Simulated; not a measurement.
# How the conductance of Ti/MgO/Al changes with thickness, part 3 of 6

How fast does the current through Ti/MgO/Al fall with each added layer? The lower electrode is Ti hcp(0001), the upper one Al fcc(111); the barrier is MgO rock salt(111) (O and Mg faces). In the first transport cell, after relaxation, the nearest pair of electrode and barrier is Ti–O at 1.83 Å, along the normal, at the lower face and Al–Mg at 2.95 Å, at a slant, at the upper one. All share a net of side 2.93 Å, which strains the lower electrode by +0.0 %, the upper one by +2.6 % and the barrier by -2.5 %, against typed lattice constants near PBE's. The first steps treat the bulk electrodes alone.

PBE DFT, plane waves, PAW files (the session's first sound run).

So far. Step 4 (Relaxing the interfaces): The largest force component on a free atom ends at 0.013 eV/Å. At one or more of this run's solves the program warned of density in the dipole ramp over its bound, where dipole, forces and levels can be off.

## Step 5: Transmission over a wide range of energy

This step: PBE DFT, plane waves, PAW files; ballistic transmission by layer matching between semi-infinite leads.

System of this step: Ti/MgO/Al. The cell holds 25 atoms: 11 Ti, 3 O, 3 Mg and 8 Al. Its edges and angles: a = 2.930 Å, b = 2.930 Å, c = 63.651 Å, α = 90.0°, β = 90.0°, γ = 120.0°. Regions: left electrode, 11 atoms (11 Ti); barrier, 6 atoms (3 O and 3 Mg); right electrode, 8 atoms (8 Al). Vacuum lies along c.

The relaxed core is set between ideal electrode layers (this cell holds 6 atomic planes between the electrodes; where that differs from the relaxed slab, whole periods were copied in or cut out without a new relaxation), which the solver continues as semi-infinite leads. A wide energy window on a coarse mesh (18×18) shows where the Fermi level lies against the barrier's bands; the projected density of states shows how far the metals' states reach in.

input.yaml reads:

```yaml
crystal:
  lattice:
    - [2.93, 0.0, 0.0]
    - [-1.465, 2.5374544331, 0.0]
    - [0.0, 0.0, 63.6505917987]
  atoms:
    - { symbol: Ti, position: [0.0, 0.0, 0.1099754111] }
    - { symbol: Ti, position: [0.33333333, 0.66666667, 0.1466356917] }
    - { symbol: Ti, position: [0.0, 0.0, 0.1832959723] }
    - { symbol: Ti, position: [0.33333333, 0.66666667, 0.2199562529] }
    - { symbol: Ti, position: [0.0, 0.0, 0.2566165335] }
    - { symbol: Ti, position: [0.33333333, 0.66666667, 0.293276814] }
    - { symbol: Ti, position: [0.0, 0.0, 0.3299370946] }
    - { symbol: Ti, position: [0.33333333, 0.66666667, 0.3665973752] }
    - { symbol: Ti, position: [0.0, 0.0, 0.4032576558] }
    - { symbol: Ti, position: [0.33333333, 0.66666667, 0.4399179364] }
    - { symbol: Ti, position: [0.0, 0.0, 0.4767356897] }
    - { symbol: O, position: [0.0, 0.0, 0.5055604616] }
    - { symbol: Mg, position: [0.33333333, 0.66666667, 0.5228733067] }
    - { symbol: O, position: [0.66666667, 0.33333333, 0.5432299548] }
    - { symbol: Mg, position: [0.0, 0.0, 0.5618760916] }
    - { symbol: O, position: [0.33333333, 0.66666667, 0.5821337345] }
    - { symbol: Mg, position: [0.66666667, 0.33333333, 0.6011774784] }
    - { symbol: Al, position: [0.0, 0.0, 0.6391818493] }
    - { symbol: Al, position: [0.33333333, 0.66666667, 0.6747399857] }
    - { symbol: Al, position: [0.66666667, 0.33333333, 0.7106207529] }
    - { symbol: Al, position: [0.0, 0.0, 0.7465015201] }
    - { symbol: Al, position: [0.33333333, 0.66666667, 0.7823822873] }
    - { symbol: Al, position: [0.66666667, 0.33333333, 0.8182630545] }
    - { symbol: Al, position: [0.0, 0.0, 0.8541438217] }
    - { symbol: Al, position: [0.33333333, 0.66666667, 0.8900245889] }
kpoints:
  mp_grid: { grid: [12, 12, 1] }
scf:
  occupations: { method: fermi_dirac, width: 0.1 }
  max_iter: 150
hamiltonian:
  xc: pbe
output:
  transmission:
    kmesh: [18, 18]
    e_range: [-2, 3]
    de: 0.1
    leads: [[4, 6], [21, 22]]
  dos: { projected: true, e_range: [-6, 5], de: 0.05 }
  write_potential: true
  write_density: true
  volumetric_format: npy
  elf: true
```

On the command line:

```bash
$ dft run input.yaml --threads 4 --pin off --max-ram 12288MiB --backend cpu --events-out ev --progress --plain --runs-dir out
```

Numbers of over 12 decimals in the logs are rounded to 6 here.

Output:

```text
[...]
Crystal: 25 atoms, lattice volume = 473.226 Å³
Basis set: ecut = 420 eV, 9153 PW (Γ)
Bands: 127, of which v1, the nominal top of the filled ones, is band 102 counted from 1 (101 counted from 0)
Symmetry: 6 space group operations
[...]
k-points: 19 of 144 (time reversal used)
[...]
SCF iter   1: F=—  HF=-39277.301781 eV  |F-HF|=—  |Δ(HF+E_count)|=         —  Δρ=2.34e-2  dr2=4.67e2  ethr=1.77e-3  ⟨swp⟩=9.2  Hψ=11124  notcnv=0
[...]
SCF iter  10: F=-39276.426657 eV  HF=-39276.426657 eV  |F-HF|=7.46e-9  |Δ(HF+E_count)|=   2.79e-8  Δρ=7.63e-7  dr2=1.17e-8  ethr=4.90e-11  ⟨swp⟩=9.5  Hψ=6135  notcnv=0
SCF 1 converged in 10 iterations: F = -39276.426657 eV  dr2 = 1.17e-8
[...]
transmission: 174 of 1739 steps passed
transmission: 350 of 1739 steps passed
[...]
transmission: 1739 of 1739 steps passed
WARN: The output density's exchange-correlation potential varies sharply where the density is thin. Do not read a vacuum level from v_tot or v_xc, or from such a field of the output density. On a cell that repeats whose density bears no net charge and no dipole along the vacuum's axis use v_es (v_loc + v_h of the components); under efield.dipole_correction with no amplitude use v_es + v_field, which holds any externa [...]
SCF converged after 10 iterations
Free energy (F): -39276.426657 eV
[...]
Internal energy: -39275.841585 eV  (E = F + TS)
E sigma→0 (E₀):  -39276.134121 eV
Entropy (-TS):   -0.585072 eV (-23.403 meV/atom)
Fermi energy:    8.192946 eV
[...]
--- Band table (eV; the first three rows and the last of 19) ---
  k-point 0: bands = [... 98 lower, 8.7660, 8.7922, 8.8556, 8.8588, 8.8588, 8.8689, 8.8689, 8.9156, ... 21 higher]
  k-point 1: bands = [... 98 lower, 8.6228, 8.6674, 8.6791, 8.7132, 8.7597, 8.8330, 8.8643, 8.8829, ... 21 higher]
  k-point 2: bands = [... 98 lower, 8.2528, 8.2942, 8.3990, 8.4871, 8.5645, 8.6913, 8.7787, 8.8783, ... 21 higher]
  k-point 18: bands = [... 98 lower, 7.0315, 7.0576, 7.1025, 7.1111, 7.5118, 7.6049, 7.7298, 7.7415, ... 21 higher]
--- Transmission ---
  basis      : 61 plane waves across, 47 finite elements along
  points     : 37, standing for a mesh of 18 x 18
  energies   : 51 from -2.000000 to 3.000000 eV about the Fermi level, 0.100000 eV apart; the leads are filled to 0.000000 eV, and channels, transmission and decay are at 0.000000 eV
  crystal 0  : Ti2, at the sites [4, 6], period 4.6669 Å, over 23.33 Å; its Hamiltonian steps by up to 14.2 meV
    offset         : up to 0.0000 Å between an atom of the period and one for which it stands
    channels       : 5.925926e-1 a spin
    conductance    : none, the energies end too early or step too widely for 300 K: set another output.transmission.e_range or a lower de, or, where they end at an eighth of basis.ecutwfc, a higher one
    slowest decay  : 0.0308 /Å at (0.2222, 0.2222)
  crystal 1  : Al1, at the sites [21, 22], period 2.2838 Å, over 15.99 Å; its Hamiltonian steps by up to 8.3 meV
[...]
channels       : 1.317901e0 a spin
[...]
slowest decay  : 0.0787 /Å at (0.3333, 0.3333)
  junction   : crystal 0 to crystal 1, 19.14 to 47.96 Å
    transmission   : 1.053418e-3 a spin
[...]
```

The job ended after 72 s (4 threads of Intel Xeon Platinum 8488C (Sapphire Rapids), shared host; peak memory 2.3 GiB).

Numbers from this step:

```yaml
free_energy: -39276.4267 eV
fermi_energy: 8.193 eV
level_to_which_the_leads_are_filled: 0 eV from the Fermi level
transmission_at_the_fermi_level_a_spin_zone_mean: 0.001053
channels_of_the_lower_lead: 0.5926
channels_of_the_upper_lead: 1.318
potential_step_in_the_lower_lead: 14.2 meV
potential_step_in_the_upper_lead: 8.3 meV
```

One spin. Table of transmission, zone mean by energy, zero at the Fermi level:

energy (eV), transmission, zone mean and a bar:
```
    -2.00    0.00041 ###
    -1.80    0.00011 
    -1.70    0.00016 #
    -1.50    0.00019 #
    -1.30    0.00031 ##
    -1.10    0.00032 ##
    -1.00    0.00032 ##
    -0.80    0.00056 #####
    -0.60    0.00053 ####
    -0.40    0.00054 #####
    -0.30    0.00061 #####
    -0.10    0.00102 ##########
     0.00    0.00105 ##########
     0.10    0.00121 ############
     0.20    0.00123 ############
     0.30    0.00177 ##################
     0.40    0.00112 ###########
     0.50    0.00191 ###################
     0.60    0.00166 #################
     0.80    0.00079 #######
     0.90    0.00098 #########
     1.10    0.00094 #########
     1.20    0.00169 #################
     1.30    0.00110 ###########
     1.40    0.00027 ##
     1.60    0.00021 #
     1.80    0.00029 ##
     2.00    0.00210 #####################
     2.10    0.00033 ##
     2.30    0.00033 ##
     2.50    0.00042 ###
     2.70    0.00136 #############
     2.80    0.00086 ########
     3.00    0.00291 ##############################
```

One spin. The open channels, zone mean by energy, zero at the Fermi level:

| energy (eV) | lower lead | upper lead |
| --- | --- | --- |
| -2.00 | 0.741 | 1.10 |
| -1.80 | 0.657 | 1.10 |
| -1.70 | 0.694 | 1.10 |
| -1.50 | 0.571 | 1.08 |
| -1.30 | 0.694 | 1.17 |
| -1.10 | 0.855 | 1.23 |
| -1.00 | 1.10 | 1.21 |
| -0.80 | 1.47 | 1.24 |
| -0.60 | 1.36 | 1.34 |
| -0.40 | 0.593 | 1.30 |
| -0.30 | 0.481 | 1.26 |
| -0.10 | 0.586 | 1.35 |
| 0.00 | 0.593 | 1.32 |
| 0.10 | 0.833 | 1.39 |
| 0.20 | 0.870 | 1.35 |
| 0.40 | 1.30 | 1.47 |
| 0.60 | 1.35 | 1.47 |
| 0.80 | 1.26 | 1.54 |
| 0.90 | 1.19 | 1.52 |
| 1.10 | 1.06 | 1.56 |
| 1.30 | 1.14 | 1.61 |
| 1.40 | 1.06 | 1.61 |
| 1.60 | 1.11 | 1.61 |
| 1.80 | 1.10 | 1.71 |
| 2.00 | 1.10 | 1.78 |
| 2.10 | 1.15 | 1.74 |
| 2.30 | 1.06 | 1.78 |
| 2.50 | 1.15 | 1.80 |
| 2.70 | 1.30 | 1.85 |
| 2.80 | 1.21 | 1.87 |
| 3.00 | 1.73 | 1.97 |

Transmission over k1 and k2. At 0.0000 eV from the Fermi level.

Ten even steps from '_' (0.00 × 1e-2) to '@' (1.60 × 1e-2):
```
____________________________________
____________________________________
____________________________________
____________________________________
____________________________________
______________::::__________________
____________::##%%##::______________
____________::%%@@@@%%::____________
______________##@@**@@##____________
______________::%%@@@@%%::__________
________________::##%%##::__________
____________________::::____________
____________________________________
____________________________________
____________________________________
____________________________________
____________________________________
____________________________________
```
Columns: k1 (b1) from -0.5 to 0.444; rows upwards: k2 (b2) from -0.5 to 0.444.

Open channels of the lower lead over k1 and k2. At 0.0000 eV from the Fermi level.

Ten even steps from '0' (0.00) to '9' (2.00):
```
000000000000999990
000000000000999999
000000000000099999
900000000000099999
900000090000009999
000000555500000099
000009599959000000
000000599995000000
000000599999500000
000000059999500000
000000095999590000
099000000555500000
999990000009000000
999999000000000000
099999000000000000
099999900000000000
009999900000000000
000099000000099000
```
Columns: k1 (b1) from -0.5 to 0.444; rows upwards: k2 (b2) from -0.5 to 0.444.

Open channels of the upper lead over k1 and k2. At 0.0000 eV from the Fermi level.

Ten even steps from '0' (0.00) to '9' (2.00):
```
995955595999995999
959955559959955559
599555555599595059
955555555555595555
955555555555559959
555555555555555599
995555555555555999
959555555555555959
999555555555555599
995955555555555595
999955555555555559
599555555555555555
995995555555555555
955559555555555555
595059599555555599
995555995995555995
999959999959555959
999599599999599599
```
Columns: k1 (b1) from -0.5 to 0.444; rows upwards: k2 (b2) from -0.5 to 0.444.

Projected DOS an atom over height of the atomic layer and energy from the Fermi level. Layers: Ti Ti Ti Ti Ti Ti Ti Ti Ti Ti Ti O Mg O Mg O Mg Al Al Al Al Al Al Al Al; projections on atoms miss part of the total, and the computed bands can run out at the top of the range; a column is the mean of 2 neighbouring layers, the last of those left over.

Ten even steps from '_' (0.00 states/eV) to '@' (2.38 states/eV), each cell a mean:
```
@@@@@@@@@@++____........::
%%##%%%%@@==______........
@@########--____........::
**--------..____..........
++========..____........::
########%%::____..........
**++++++==::____..........
--========..____....::..::
==++++++++::______..__....
========++::____........::
--==----==..______........
::------::..____..........
..........______..........
..............__..........
..........--::____........
__________====--__........
__________==**--__........
__________--==--__........
__________--::--__........
__________--..::__........
__________::__::__........
__________--__--__........
```
Columns: height of the atomic layer (Å) from 8.17 to 56.6 (not evenly spaced); rows upwards: energy from the Fermi level (eV) from -6 to 1.05.

Electrostatic potential energy in the ca plane at fractional y = 1.000, with atoms of Ti and O and Mg and Al within 0.2 Å of it. With pseudopotentials it is smooth inside the atoms' cores, unlike the true potential.

Ten even steps from '0' (-32 eV) to '9' (10 eV), each cell a mean:
```
99997200158999999620015500399999830027999999
88998532479998999852247865899999874368999889
67899877899976789987789999988899988889998888
55799999999865689999999999877899999999998778
56899988999875689998889999877899998899998778
88999754689988899875468998988999986679998889
99998311269999999731126721599999841048999999
99997200148999999610015300189999720017999999
```
Columns run along c (16.0 Å, from fractional 0.37 to 0.62 of the cell; values clipped at the 3rd and 97th percentile), rows up along a (2.9 Å). Atoms in or near the plane, at fractional coordinates: Ti at (0.40, 0.00), Ti at (0.48, 0.00), O at (0.51, 0.00), Mg at (0.56, 0.00).

ELF in the ca plane at fractional y = 1.000, with atoms of Ti and O and Mg and Al within 0.2 Å of it. It is the smooth field of the valence electrons, not physical close to the nuclei.

Values, 5 rows by 16 columns, each cell a mean:
```
0.49 0.32 0.50 0.33 0.50 0.52 0.33 0.48 0.55 0.74 0.20 0.10 0.29 0.16 0.12 0.42
0.16 0.25 0.22 0.24 0.17 0.18 0.25 0.21 0.30 0.41 0.09 0.54 0.15 0.35 0.38 0.10
0.22 0.33 0.24 0.38 0.19 0.18 0.42 0.22 0.10 0.08 0.10 0.70 0.28 0.52 0.46 0.05
0.20 0.24 0.36 0.22 0.22 0.25 0.22 0.35 0.42 0.62 0.11 0.38 0.14 0.23 0.29 0.19
0.64 0.36 0.39 0.38 0.62 0.63 0.39 0.38 0.56 0.67 0.24 0.06 0.31 0.18 0.09 0.49
```
Columns run along c (16.0 Å, from fractional 0.37 to 0.62 of the cell), rows up along a (2.9 Å). Atoms in or near the plane, at fractional coordinates: Ti at (0.40, 0.00), Ti at (0.48, 0.00), O at (0.51, 0.00), Mg at (0.56, 0.00).

Valence density in the ca plane at fractional y = 1.000, with atoms of Ti and O and Mg and Al within 0.2 Å of it. It is the smooth field of the valence electrons, not physical close to the nuclei.

Ten steps, logarithmic in the rise over the least value, from '0' (0 e/Å³) to '9' (23 e/Å³), each cell a mean:
```
14776310111002577634664200001588300000000100
12454100111001355312442100000243100000000000
01111000111100111100111000111100111100000000
00000001122100010000000001222100122210000000
00111001122100111000000001121100122110000000
01332100111100233211222000111111011100000000
13675210111001466523554100000476200000000100
15787410111102678635775200001699400000000100
```
Columns run along c (16.0 Å, from fractional 0.39 to 0.64 of the cell), rows up along a (2.9 Å). Atoms in or near the plane, at fractional coordinates: Ti at (0.40, 0.00), Ti at (0.48, 0.00), O at (0.51, 0.00), Mg at (0.56, 0.00), Al at (0.64, 0.00).

At the Fermi level the transmission is 0.0011, as a zone mean for one spin on this coarse mesh. At the Fermi level the layers of this cell's barrier hold from 0.0016 to 0.057 states an eV and atom. In the worse lead the potential repeats within 14 meV, which the program lets pass.

(Part 3 of 6 ends here.)

[Logs are printed without paths, hosts, clocks, repeated set-up lines and the standing remarks that a program may print on its own settings, such as how far it seeks lower states.]

[Hosts, paths, dates, database ids (printed as entryN), source tags and the programs' standing remarks are cut or masked in the printed files.]
